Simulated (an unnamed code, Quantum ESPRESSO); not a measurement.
### Complex bands of CdS, zinc blende type, lattice constant set to 5.881 Å

Symmetry: F-43m, No. 216, cubic system. Conventional cell: a = 5.881 Å, b = 5.881 Å, c = 5.881 Å, α = 90.00°, β = 90.00°, γ = 90.00°. Cd has 4 S at 2.55 Å nearest. Nearest to S lie 4 Cd at 2.55 Å. Farther neighbours and most contacts between anions are not listed.

```
method                                                               : plane-wave DFT, PBEsol, GBRV ultrasoft pseudopotentials (and 2 further levels or steps)
program                                                              : Quantum ESPRESSO 7.5 and the unnamed code
settings of one run                                                  : cutoff 40 Ry, fixed occupations, nbnd 22, SCF threshold 1.00e-9 Ry, gbrv-pbesol-1.5 potentials, 6×6×6 k-mesh
notes                                                                : The gap holds only 5 points of the energy grid, so peaks are resolved roughly. A semilocal gap is too small, often by a third to a half and by more in narrow-gap crystals, so real barriers decay faster. Spin-orbit coupling is left out; depending on the atoms that carry the levels of interest, it can split and shift them by tens to hundreds of meV.
gap on the SCF mesh                                                  : 0.92 eV
smallest κ at mid-gap among the four k points, at the zone centre    : 0.081 Å⁻¹
peak of the smallest κ in the stop band at the zone centre           : 0.081 Å⁻¹
peak of the smallest κ in the stop band at (1/2, 0)                  : 0.287 Å⁻¹
peak of the smallest κ in the stop band at (1/2, 1/2)                : 0.410 Å⁻¹
peak of the smallest κ in the stop band at (1/4, 0)                  : 0.280 Å⁻¹
energy of the peak at the zone centre, over the highest filled level : 0.48 eV
peak at the zone centre by unnamed                                   : 0.083 Å⁻¹
```

With a gap of 0.92 eV on the mesh, the smallest κ at mid-gap among the four k points, at the zone centre is 0.081 Å⁻¹ (PBEsol, GBRV ultrasoft). For a barrier with the Fermi level at mid-gap the slowest state found, at the zone centre, loses a factor of ten in probability every 14 Å or so.

Measured cost of this study's runs, whether or not they are used above (PBEsol, CdS, 4 atoms), on shared hosts:

| program | run | k-mesh | cutoff | hardware | runs | wall time |
| --- | --- | --- | --- | --- | --- | --- |
| unnamed code | SCF and transmission | 6×6×6 | 420 eV | 2 threads of Intel Xeon 6975P-C (Granite Rapids) | 1 | 13 s |

Each time is that of one step. Some steps read the files of earlier runs, which need not all be listed here.

[Logs are printed without paths, hosts, clocks, repeated set-up lines and the standing remarks that a program may print on its own settings, such as how far it seeks lower states.]

[Hosts, paths, dates, database ids (printed as entryN), source tags and the programs' standing remarks are cut or masked in the printed files.]

[Maps of the electrostatic potential energy from the unnamed code leave out the sawtooth potential of an applied field or a dipole correction, so their vacuum need not be flat; planar profiles and work functions include it.]
